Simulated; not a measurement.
# K on Al(110): change of the work function, part 3 of 5

How does K on the longbridge site change the work function of Al(110) as the layer fills?

Plane-wave DFT, PBE-D3(BJ), built-in PAW (the session's first sound run).

So far, work function, upper face (eV): step 2 (the clean slab) 4.00; step 3 (46 atoms, coverage 0.111 ML, cell 3x3) 2.62.

### 4. Adsorbate added, k-mesh 4×5×1, coverage 0.25 ML

System of this step: KAl20 (K/Al(110)). The cell holds 21 atoms: 20 Al and 1 K. Cell: a = 8.100 Å, b = 5.728 Å, c = 26.306 Å, α = 90.0°, β = 90.0°, γ = 90.0°. Vacuum lies along c.

Another coverage, to see how the dipoles act on each other as their distance changes.

input.yaml

```yaml
crystal:
  lattice:
    - [8.1, 0.0, 0.0]
    - [0.0, 5.7275649276, 0.0]
    - [0.0, 0.0, 26.3060130685]
  atoms:
    - { symbol: Al, position: [0.0, 0.0, 0.3421271014] }
    - { symbol: Al, position: [0.25, 0.25, 0.3965591899] }
    - { symbol: Al, position: [0.0, 0.0, 0.4488041857] }
    - { symbol: Al, position: [0.25, 0.25, 0.5041325307] }
    - { symbol: Al, position: [0.0, 0.0, 0.5539546427] }
    - { symbol: Al, position: [0.0, 0.5, 0.3421271014] }
    - { symbol: Al, position: [0.25, 0.75, 0.3965591899] }
    - { symbol: Al, position: [0.0, 0.5, 0.4488041857] }
    - { symbol: Al, position: [0.25, 0.75, 0.5041325307] }
    - { symbol: Al, position: [0.0, 0.5, 0.5539546427] }
    - { symbol: Al, position: [0.5, 0.0, 0.3421271014] }
    - { symbol: Al, position: [0.75, 0.25, 0.3965591899] }
    - { symbol: Al, position: [0.5, 0.0, 0.4488041857] }
    - { symbol: Al, position: [0.75, 0.25, 0.5041325307] }
    - { symbol: Al, position: [0.5, 0.0, 0.5539546427] }
    - { symbol: Al, position: [0.5, 0.5, 0.3421271014] }
    - { symbol: Al, position: [0.75, 0.75, 0.3965591899] }
    - { symbol: Al, position: [0.5, 0.5, 0.4488041857] }
    - { symbol: Al, position: [0.75, 0.75, 0.5041325307] }
    - { symbol: Al, position: [0.5, 0.5, 0.5539546427] }
    - { symbol: K, position: [0.25, 0.0, 0.6578728986] }
kpoints:
  mp_grid: { grid: [4, 5, 1] }
hamiltonian:
  xc: pbe
  dispersion: d3bj
scf:
  occupations: { method: fermi_dirac, width: 0.1 }
  convergence: { dr2_threshold: 1.0e-08 }
efield:
  axis: 3
  dipole_correction: true
  ramp_position: 0.97
  ramp_width: 0.06
relax:
  f_tol: 0.02
  max_steps: 60
  constraints: [{ sites: [0, 1, 5, 6, 10, 11, 15, 16] }]
output:
  bader: true
  dos: { projected: true, e_range: [-8, 4] }
  write_potential: true
  write_density: true
  volumetric_format: npy
  elf: true
```

Command:

```console
dft run input.yaml --threads 4 --pin off --max-ram 6144MiB --backend cpu --events-out ev --progress --plain --runs-dir out
```

Numbers of over 12 decimals in the logs are rounded to 6 here.

Output:

```text
[...]
Crystal: 21 atoms, lattice volume = 1220.422 Å³
Basis set: ecut = 420 eV, 23923 PW (Γ), exchange–correlation on 120×80×360 points (8 copies of the dense FFT grid, shifted against one another)
Bands: 56, of which v1, the nominal top of the filled ones, is band 35 counted from 1 (34 counted from 0)
Symmetry: 4 space group operations
[...]
k-points: 9 of 20
[...]
SCF iter   1: F=—  HF=-12287.648035 eV  |F-HF|=—  |Δ(HF+E_count)|=         —  Δρ=1.34e-3  dr2=4.93e-1  ethr=1.77e-3  p=0.657 e·Å  D=9.74e-2 V/Å  ΔV_dip=-2.56 eV  dr2_dipole=2.25e-1  V_vac-E_F(+/−)=1.38/3.95 eV  ⟨swp⟩=20.0  Hψ=4509  notcnv=0
[...]
SCF iter   9: F=-12287.628603 eV  HF=-12287.628603 eV  |F-HF|=2.04e-9  |Δ(HF+E_count)|=   2.56e-8  Δρ=2.33e-7  dr2=4.40e-9  ethr=1.45e-11  p=0.603 e·Å  D=8.94e-2 V/Å  ΔV_dip=-2.35 eV  dr2_dipole=1.88e-9  V_vac-E_F(+/−)=1.62/3.97 eV  ⟨swp⟩=14.0  Hψ=3714  notcnv=0
SCF 1 converged in 9 iterations: F = -12287.628603 eV  dr2 = 4.40e-9
[...]
relax step   1: F+E_penalty+E_count = -12287.62860334 eV  Δ(F+E_penalty+E_count) = +0.000e0 eV  max|allowed force component| = 2.989e-1 eV/Å  Δτ_max = 0.0000 Å  (9 SCF iters, accepted)
[...]
SCF iter   1: F=—  HF=-12287.691618 eV  |F-HF|=—  |Δ(HF+E_count)|=         —  Δρ=7.81e-4  dr2=2.33e-2  ethr=2.28e-5  p=0.603 e·Å  D=8.94e-2 V/Å  ΔV_dip=-2.35 eV  dr2_dipole=2.19e-3  V_vac-E_F(+/−)=1.62/3.98 eV  ⟨swp⟩=2.1  Hψ=2074  notcnv=0
[...]
eigensolver tolerance schedule calibrated: the retry pair's looser diagonalisation under-reported the residual by θ = 0.32 (0.15/decade); ethr = c·dr2/N_el runs at the constant in force after the calibration composes with the one it found (an armed cap, an earlier calibration), c = 4.4e-2
[...]
SCF iter   2: F=—  HF=-12287.688451 eV  |F-HF|=—  |Δ(HF+E_count)|=   3.17e-3  Δρ=3.43e-4  dr2=2.49e-3  ethr=1.47e-5  p=0.603 e·Å  D=8.94e-2 V/Å  ΔV_dip=-2.35 eV  dr2_dipole=7.46e-7  V_vac-E_F(+/−)=1.62/3.97 eV  ⟨swp⟩=2.0  Hψ=983  notcnv=0
[...]
SCF iter   8: F=-12287.688723 eV  HF=-12287.688723 eV  |F-HF|=1.75e-9  |Δ(HF+E_count)|=   2.50e-8  Δρ=2.55e-7  dr2=2.20e-9  ethr=6.33e-12  p=0.603 e·Å  D=8.93e-2 V/Å  ΔV_dip=-2.35 eV  dr2_dipole=1.12e-10  V_vac-E_F(+/−)=1.62/3.97 eV  ⟨swp⟩=11.8  Hψ=3520  notcnv=0
SCF 2 converged in 8 iterations: F = -12287.688723 eV  dr2 = 2.20e-9
relax step   2: F+E_penalty+E_count = -12287.68872325 eV  Δ(F+E_penalty+E_count) = -6.012e-2 eV  max|allowed force component| = 2.761e-1 eV/Å  Δτ_max = 0.1274 Å  (8 SCF iters, accepted)
SCF iter   1: F=—  HF=-12287.726257 eV  |F-HF|=—  |Δ(HF+E_count)|=         —  Δρ=7.52e-4  dr2=1.60e-2  ethr=3.91e-4  p=0.603 e·Å  D=8.93e-2 V/Å  ΔV_dip=-2.35 eV  dr2_dipole=1.26e-3  V_vac-E_F(+/−)=1.63/3.98 eV  ⟨swp⟩=5.4  Hψ=1644  notcnv=0  defer=1
[...]
SCF iter   8: F=-12287.725129 eV  HF=-12287.725129 eV  |F-HF|=3.04e-9  |Δ(HF+E_count)|=   4.48e-8  Δρ=3.15e-7  dr2=2.17e-9  ethr=1.45e-11  p=0.583 e·Å  D=8.64e-2 V/Å  ΔV_dip=-2.27 eV  dr2_dipole=5.80e-13  V_vac-E_F(+/−)=1.70/3.97 eV  ⟨swp⟩=14.9  Hψ=3934  notcnv=0
SCF 3 converged in 8 iterations: F = -12287.725129 eV  dr2 = 2.17e-9
relax step   3: F+E_penalty+E_count = -12287.72512919 eV  Δ(F+E_penalty+E_count) = -3.641e-2 eV  max|allowed force component| = 1.067e-1 eV/Å  Δτ_max = 0.1939 Å  (8 SCF iters, accepted)
[...]
relax step   4: F+E_penalty+E_count = -12287.73218167 eV  Δ(F+E_penalty+E_count) = -7.052e-3 eV  max|allowed force component| = 3.621e-2 eV/Å  Δτ_max = 0.0955 Å  (8 SCF iters, accepted)
SCF iter   1: F=—  HF=-12287.733033 eV  |F-HF|=—  |Δ(HF+E_count)|=         —  Δρ=1.62e-4  dr2=1.14e-3  ethr=1.64e-5  p=0.571 e·Å  D=8.46e-2 V/Å  ΔV_dip=-2.23 eV  dr2_dipole=2.47e-8  V_vac-E_F(+/−)=1.75/3.97 eV  ⟨swp⟩=2.0  Hψ=1123  notcnv=0  defer=2
[...]
SCF iter   7: F=-12287.733107 eV  HF=-12287.733107 eV  |F-HF|=1.62e-9  |Δ(HF+E_count)|=   8.42e-9  Δρ=2.21e-7  dr2=1.87e-9  ethr=1.45e-11  p=0.573 e·Å  D=8.50e-2 V/Å  ΔV_dip=-2.24 eV  dr2_dipole=1.78e-10  V_vac-E_F(+/−)=1.74/3.98 eV  ⟨swp⟩=11.6  Hψ=3450  notcnv=0
SCF 5 converged in 7 iterations: F = -12287.733107 eV  dr2 = 1.87e-9
relax step   5: F+E_penalty+E_count = -12287.73310740 eV  Δ(F+E_penalty+E_count) = -9.257e-4 eV  max|allowed force component| = 5.014e-3 eV/Å  Δτ_max = 0.0223 Å  (7 SCF iters, accepted)
[...]
SCF converged after 7 iterations
Free energy (F): -12287.733107 eV
[...]
Internal energy: -12287.397016 eV  (E = F + TS)
E sigma→0 (E₀):  -12287.565062 eV
Entropy (-TS):   -0.336092 eV (-16.004 meV/atom)
Fermi energy:    0.357984 eV
Dipole field:    D = 0.085026 V/Å  (p = 0.573459 e·Å, saw-weighted, corrected)
Work function:   Φ+ = 1.7399 eV   Φ− = 3.9766 eV
[...]
--- Forces (eV/Å), atoms counted from 1 ---
  atom   1  Al     0.00270781     0.00000000     0.18835725
  atom   2  Al     0.00000000    -0.00096345    -0.21246205
  atom   3  Al    -0.00044867     0.00000000    -0.00100270
  atom   4  Al     0.00000000    -0.00257319     0.00296254
  atom   5  Al    -0.00045068     0.00000000     0.00501389
  atom   6  Al     0.02225193     0.00000000     0.26344975
  atom   7  Al     0.00000000     0.00096345    -0.21246205
  atom   8  Al    -0.00124252     0.00000000    -0.00187220
  atom   9  Al     0.00000000     0.00257319     0.00296254
  atom  10  Al    -0.00298182     0.00000000    -0.00084074
  atom  11  Al    -0.00270781     0.00000000     0.18835725
  atom  12  Al     0.00000000     0.02785805    -0.24131000
  atom  13  Al     0.00044867     0.00000000    -0.00100270
  atom  14  Al     0.00000000    -0.00233352    -0.00136708
  atom  15  Al     0.00045068     0.00000000     0.00501389
  atom  16  Al    -0.02225193     0.00000000     0.26344975
  atom  17  Al     0.00000000    -0.02785805    -0.24131000
  atom  18  Al     0.00124252     0.00000000    -0.00187220
  atom  19  Al     0.00000000     0.00233352    -0.00136708
  atom  20  Al     0.00298182     0.00000000    -0.00084074
  atom  21  K      0.00000000     0.00000000    -0.00186661
  max |Σ_I F_I| component: 9.29e-6 eV/Å
--- Band table (eV; the first three rows and the last of 9) ---
  k-point 0: bands = [... 31 lower, -0.6815, -0.5632, -0.4323, 0.2026, 0.5726, 0.7324, 0.9316, 0.9440, ... 17 higher]
  k-point 1: bands = [... 31 lower, -0.4296, -0.3972, -0.3516, 0.2545, 0.2995, 0.4039, 0.4199, 0.9133, ... 17 higher]
  k-point 2: bands = [... 31 lower, 0.0139, 0.0946, 0.1902, 0.4582, 0.7529, 0.8794, 0.9169, 0.9576, ... 17 higher]
  k-point 8: bands = [... 31 lower, -0.5679, 0.2514, 0.3263, 0.5428, 0.5498, 0.7333, 0.8405, 1.3727, ... 17 higher]
--- Relaxed structure (5 steps of the walk, 5 accepted, 0 SCFs on fresh bases) ---
  F+E_penalty+E_count = -12287.73310740 eV   max|allowed force component| = 5.014e-3 eV/Å
  atoms:
    - { symbol: Al, position: [0.0, 0.0, 0.342127] }
    - { symbol: Al, position: [0.25, 0.25, 0.3965591899] }
    - { symbol: Al, position: [4.950611844607555e-5, 0.0, 0.448105] }
    - { symbol: Al, position: [0.25, 0.247512, 0.505356] }
    - { symbol: Al, position: [-0.015952, 0.0, 0.551326] }
    - { symbol: Al, position: [0.0, 0.5, 0.342127] }
    - { symbol: Al, position: [0.25, 0.75, 0.3965591899] }
    - { symbol: Al, position: [0.00354582, 0.5, 0.449849] }
    - { symbol: Al, position: [0.25, 0.752488, 0.505356] }
    - { symbol: Al, position: [0.00403349, 0.5, 0.557032] }
    - { symbol: Al, position: [0.5, 0.0, 0.342127] }
    - { symbol: Al, position: [0.75, 0.25, 0.3965591899] }
    - { symbol: Al, position: [0.499950, 0.0, 0.448105] }
    - { symbol: Al, position: [0.75, 0.258795, 0.503175] }
    - { symbol: Al, position: [0.515952, 0.0, 0.551326] }
    - { symbol: Al, position: [0.5, 0.5, 0.342127] }
    - { symbol: Al, position: [0.75, 0.75, 0.3965591899] }
    - { symbol: Al, position: [0.496454, 0.5, 0.449849] }
    - { symbol: Al, position: [0.75, 0.741205, 0.503175] }
    - { symbol: Al, position: [0.495967, 0.5, 0.557032] }
    - { symbol: K, position: [0.25, 0.0, 0.642877] }
--- Bader charges: 21 sites ---
  site symbol  charge [e]  shift [e]
     0     Al      0.0495     0.0002
     1     Al     -0.0177     0.0000
     2     Al     -0.0737     0.0008
     3     Al      0.0058     0.0000
     4     Al     -0.2108     0.0003
     5     Al      0.0493     0.0001
     6     Al     -0.0177     0.0000
     7     Al     -0.0514     0.0001
     8     Al      0.0058     0.0000
     9     Al     -0.1044     0.0001
    10     Al      0.0495     0.0002
    11     Al     -0.0159     0.0000
    12     Al     -0.0737     0.0008
    13     Al      0.0137     0.0002
    14     Al     -0.2108     0.0003
    15     Al      0.0493     0.0001
    16     Al     -0.0159     0.0000
    17     Al     -0.0514     0.0001
    18     Al      0.0137     0.0002
    19     Al     -0.1044     0.0001
    20      K      0.7112     0.0000
  estimated error of the sums over rays = 4.3e-4 e
```

The job ended after 1.8 min (4 threads of Arm Neoverse V2, shared host; peak memory 2 GiB; 6.9 min of CPU time).

The steps of the relaxation:

```csv
step,energy less that of the first step (eV),largest force component (eV/Å)
1,0.0000,0.2989
2,-0.0601,0.2761
3,-0.0965,0.1067
4,-0.1036,0.0362
5,-0.1045,0.0050
```

Forces are held to the 4 operations that the run works with; a distortion that breaks them can't arise in this run.

The atoms that moved most (Å):

```csv
atom,dx,dy,dz,length
K21,0.000,0.000,-0.394,0.394
Al15,0.129,0.000,-0.069,0.147
Al5,-0.129,0.000,-0.069,0.147
Al10,0.033,0.000,0.081,0.087
Al20,-0.033,0.000,0.081,0.087
Al19,0.000,-0.050,-0.025,0.056
Al14,0.000,0.050,-0.025,0.056
Al18,-0.029,0.000,0.027,0.040
```

Final coordinates:

```cif
data_structure
_symmetry_space_group_name_H-M 'P 1'
_symmetry_Int_Tables_number 1
_cell_length_a 8.1000
_cell_length_b 5.7276
_cell_length_c 26.3060
_cell_angle_alpha 90.000
_cell_angle_beta 90.000
_cell_angle_gamma 90.000
_cell_volume 1220.42
loop_
_atom_site_label
_atom_site_type_symbol
_atom_site_fract_x
_atom_site_fract_y
_atom_site_fract_z
_atom_site_occupancy
Al1 Al 0.00000 0.00000 0.34213 1
Al2 Al 0.25000 0.25000 0.39656 1
Al3 Al 0.00005 0.00000 0.44811 1
Al4 Al 0.25000 0.24751 0.50536 1
Al5 Al 0.98405 0.00000 0.55133 1
Al6 Al 0.00000 0.50000 0.34213 1
Al7 Al 0.25000 0.75000 0.39656 1
Al8 Al 0.00355 0.50000 0.44985 1
Al9 Al 0.25000 0.75249 0.50536 1
Al10 Al 0.00403 0.50000 0.55703 1
Al11 Al 0.50000 0.00000 0.34213 1
Al12 Al 0.75000 0.25000 0.39656 1
Al13 Al 0.49995 0.00000 0.44811 1
Al14 Al 0.75000 0.25880 0.50317 1
Al15 Al 0.51595 0.00000 0.55133 1
Al16 Al 0.50000 0.50000 0.34213 1
Al17 Al 0.75000 0.75000 0.39656 1
Al18 Al 0.49645 0.50000 0.44985 1
Al19 Al 0.75000 0.74120 0.50317 1
Al20 Al 0.49597 0.50000 0.55703 1
K21 K 0.25000 0.00000 0.64288 1
```

Numbers from this step:

```
energy at zero smearing        : -12287.5651 eV
work function, upper face      : 1.740 eV
work function, lower face      : 3.977 eV
dipole along the normal        : 0.5735 e·Å
step between the vacuum levels : -2.237 eV
```

The density of states has structure finer than the step of the table below, so its rows give means over 0.25 eV, whole bins alone (the curve runs from -8 to 1.98 eV). Peaks (eV: height): -5.680: 25.3, -3.910: 19.6, -1.470: 20.8, 0.210: 20.8, 0.570: 31.7, 1.740: 17.1, 1.890: 18.6.

Density of states against energy, zero at the Fermi level; means over each step:

energy (eV), density of states (states/eV a cell) and a bar from the least value:
```
    -7.75        5.5 ######
    -7.50        2.8 
    -7.25        4.2 ###
    -7.00        3.4 #
    -6.75        4.1 ###
    -6.50        4.4 ####
    -6.25        6.4 ########
    -6.00        5.7 #######
    -5.75        6.5 ########
    -5.50        7.8 ###########
    -5.25        6.9 #########
    -5.00        5.0 #####
    -4.75        4.6 ####
    -4.50        7.9 ############
    -4.25        5.9 #######
    -4.00        7.5 ###########
    -3.75        5.5 ######
    -3.50        6.8 #########
    -3.25        9.4 ###############
    -3.00        3.9 ##
    -2.75        8.9 ##############
    -2.50       10.1 #################
    -2.25       12.1 #####################
    -2.00       10.2 #################
    -1.75        4.3 ###
    -1.50        9.7 ################
    -1.25        8.4 #############
    -1.00       10.6 ##################
    -0.75        8.5 #############
    -0.50        6.3 ########
    -0.25        5.4 ######
     0.00        8.3 ############
     0.25       13.5 ########################
     0.50       16.0 ##############################
     0.75       12.9 #######################
     1.00       10.4 #################
     1.25       11.0 ###################
     1.50        9.8 ################
     1.75       13.3 ########################
```

Projected DOS per atom over height of the atomic layer and energy from the Fermi level. Layers: Al4 Al4 Al4 Al4 Al4 K from below.

Ten even steps from '0' (0.01 states/eV) to '9' (1.01 states/eV), each cell a mean:
```
734363
534359
544458
765683
523251
321240
544451
433340
323240
644460
433340
432340
332330
233320
332330
222220
343430
222220
132310
122210
112110
123210
```
Columns: height of the atomic layer (Å) from 9 to 16.9 (not evenly spaced); rows upwards: energy from the Fermi level (eV) from -7.96 to 1.95.

Valence density in the ca plane at fractional y = 0.000, with atoms of Al and K within 0.2 Å of it. It is the smooth field of the valence electrons, not physical close to the nuclei.

Ten steps, logarithmic in the rise over the least value, from '0' (0.0 e/Å³) to '9' (4.2 e/Å³), each cell a mean:
```
23222333432223443222332110000000000000000000
23333333333333344332332100000000000000000000
12333333333333334433321100000000000000000000
11223333333333333333211000000000000000000000
01122333333233333332110000000000000000000000
01122333333223333322110000000000000000000000
11223333333333333332211000000000000000000000
12233333333333333333221000000000000000000000
22333333333333334333322100000000000000000000
23323333433233444322332110000000000000000000
23222333432223443222332110000000000000000000
23222333432223443322332110000000000000000000
23333333333333333333332222110000000000000000
12333333333333333333322345431000000000000000
11223333333333333332223578752100000000000000
01122333333233333322124799974100000000000000
01122333333233333322124799974100000000000000
11223333333333333332223689863100000000000000
12233333333333333333222467642000000000000000
22333333333333333333322233310000000000000000
23323333433233333333332111100000000000000000
23222333432223443222332110000000000000000000
```
Columns run along c (16.0 Å, from fractional 0.30 to 0.90 of the cell), rows up along a (8.1 Å). Atoms in or near the plane, at fractional coordinates: Al at (0.34, 0.00), Al at (0.45, 0.00), Al at (0.55, 0.98), Al at (0.34, 0.50), Al at (0.45, 0.50), Al at (0.55, 0.52), K at (0.64, 0.25).

Electrostatic potential energy in the ca plane at fractional y = 0.000, with atoms of Al and K within 0.2 Å of it. With pseudopotentials it is smooth inside the atoms' cores, unlike the true potential.

Ten even steps from '0' (-19 eV) to '9' (4 eV), each cell a mean:
```
61143057512412672154148999999999999999999999
74100378730014774111168999999999999999999999
87545788875467887533589999999999999999999999
99888888888888888877899999999999999999999999
99999888889998888999999999999999999999999999
99999887889998888999999999999999999999999999
99999888888998888888999999999999999999999999
98777888887778888656789999999999999999999999
86312578752136886201379999999999999999999999
72021167611203773143048999999999999999999999
61254057504621662265148999999999999999999999
61143057512412673022158999889999999999999999
74100378730014786311478887788899999999999999
87545788875467888767788754567889999999999999
99888888888888888899987300037889999999999999
99999888889998888899986000005788999999999999
99999887889998878899985000005788999999999999
99998888888988888899986200016788999999999999
98767888887778888888887521257889999999999999
86312578752136887544678876778899999999999999
72021167611203775110268888888999999999999999
61264057504621662154048999999999999999999999
```
Columns run along c (16.0 Å, from fractional 0.30 to 0.90 of the cell; values clipped at the 3rd and 97th percentile), rows up along a (8.1 Å). Atoms in or near the plane, at fractional coordinates: Al at (0.34, 0.00), Al at (0.45, 0.00), Al at (0.55, 0.98), Al at (0.34, 0.50), Al at (0.45, 0.50), Al at (0.55, 0.52), K at (0.64, 0.25).

ELF in the ca plane at fractional y = 0.000, with atoms of Al and K within 0.2 Å of it. It is the smooth field of the valence electrons, not physical close to the nuclei.

Ten even steps from '0' (0.00) to '9' (0.87), each cell a mean:
```
97221367740115775132399862100000000000000000
98534677763247777412599753100000000000000000
77777776666556667766777532100000000000000000
34556666654444566766543210000000000000000000
11234566543333456554321000000000000000000000
01234566543233455543211000000000000000000000
23345666544334456665432100000000000000000000
56777766665555667777665421000000000000000000
88766776775456777644688753100000000000000000
98311577751026776211499863100000000000000000
97252267730205775043399841000000000000000000
97231367740115776211598410000000000000000000
98534677763246777655884111110000000000000000
77777776666566667777741257752000000000000000
34556666654445566665311799985100000000000000
11234566543334566643104998997200000000000000
01234566543334566643104997897200000000000000
23445666554344566654202899996200000000000000
56677766665555667766521489973000000000000000
88766776775456667777862124421000000000000000
98311577751026776423797200000000000000000000
97252267730205775122499730000000000000000000
```
Columns run along c (16.0 Å, from fractional 0.30 to 0.90 of the cell), rows up along a (8.1 Å). Atoms in or near the plane, at fractional coordinates: Al at (0.34, 0.00), Al at (0.45, 0.00), Al at (0.55, 0.98), Al at (0.34, 0.50), Al at (0.45, 0.50), Al at (0.55, 0.52), K at (0.64, 0.25).

The relaxation took 5 steps and lowered the energy by 0.10 eV; the largest force on the free atoms ends at 0.0050 eV/Å.

By hand: a sheet of dipoles makes a step −p/(ε₀A) in the electron's potential. With e/ε₀ = 180.95 V·Å, p = 0.5735 e·Å and A = 46.39 Å², that is −180.95 × (0.5735) / 46.39 = -2.237 eV, and the two vacuum levels of the run differ by -2.237 eV.

The covered face has 1.74 eV, -2.26 eV against the clean one; the bare back face has moved by -0.02 eV, a measure of how thin the slab is.

[end of part 3 of 5]

[Logs are printed without paths, hosts, clocks, repeated set-up lines and the standing remarks that a program may print on its own settings, such as how far it seeks lower states.]

[Hosts, paths, dates, database ids (printed as entryN), source tags and the programs' standing remarks are cut or masked in the printed files.]

[Maps of the electrostatic potential energy from the program leave out the sawtooth potential of an applied field or a dipole correction, so their vacuum need not be flat; planar profiles and work functions include it.]

[The density of states shown here was stored with 400 of the rows of the run's finer table, so its peaks can read low, often by over a quarter, or be missed, and its means over a window can be off by a tenth or more.]
